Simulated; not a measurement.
# Calculated records

```
! title: Be2ZnSe3 (Be on 67 % of the Zn sites, one arrangement): spectral function in the small cell's zone
! method: DFT, PBE, plane-wave PAW, default files, scalar-relativistic
! program: unnamed code
! settings of one run: cutoff 420 eV, 4×4×4 k-mesh, Fermi-Dirac occupations, smearing width 0.02 eV, photon energies (21.2, 100, 1486.7, 2150, 5414.7) eV, gaussian fwhm 0.35 eV, lorentzian fwhm at zero 0.05 eV, lorentzian slope 0.05 eV per eV, sample temperature 20 K, light unpolarised, analyser angle 54.7 deg from the beam (unpolarised) or the polarisation (linear), emission gaussian fwhm 0.2 eV, DOS method Gaussian, spectral half width 0.05 eV, supercell matrix ([-2, 0, 1], [1, 0, 1], [0, 2, -1]), paw
! cost: 2 runs, 56 s in all on 4 threads of Arm Neoverse V2, shared host (the runs of this entry)
! notes: The structure was built from a prototype and need not be the compound’s stable phase. Semilocal Kohn–Sham gaps are too small.
! least gap of the main run, on its meshes and path: 2.57 eV
! valence top among the solved points: 0.00 eV, weight 0.85 at (0.00, 0.00, 0.00) of the small cell's zone
! conduction bottom among the solved points: 2.57 eV, weight 0.91 at (0.50, 0.50, 0.00) of the small cell's zone
! weight of the stored levels near the edges (6 eV each way at most) held by levels of under half a state: 47 %, in 21.0 levels a point
! strongest listed peak within 13 eV of the zero, at 1486.7 eV: 6.4 eV binding, mostly Zn 3d
! strongest listed peak within 13 eV of the zero, at 21.2 eV: 2.0 eV binding, mostly Se 4p
! Zn 3d centre of the filled part: -6.27 eV (10.0 states an atom)
CELL_PARAMETERS angstrom
2.60970 -2.60970 -5.21940
2.60970 5.21940 2.60970
2.60970 -2.60970 5.21940
ATOMIC_POSITIONS crystal
Se 0.77001 0.33676 0.36510
Se 0.64851 0.02797 0.86717
Se 0.93325 0.66324 0.86510
Se 0.12053 0.97203 0.36717
Se 0.48572 0.69242 0.39379
Se 0.29330 0.30758 0.89379
Be 0.66695 0.33467 0.00004
Be 0.50523 0.00998 0.50068
Be 0.83228 0.66533 0.50004
Be 0.99524 0.99002 0.00068
Zn 0.33682 0.67465 0.99822
Zn 0.16217 0.32535 0.49822
```

[Logs are printed without paths, hosts, clocks, repeated set-up lines and the standing remarks that a program may print on its own settings, such as how far it seeks lower states.]

[Hosts, paths, dates, database ids (printed as entryN), source tags and the programs' standing remarks are cut or masked in the printed files.]

[Maps of the electrostatic potential energy from the program leave out the sawtooth potential of an applied field or a dipole correction, so their vacuum need not be flat; work functions include it.]
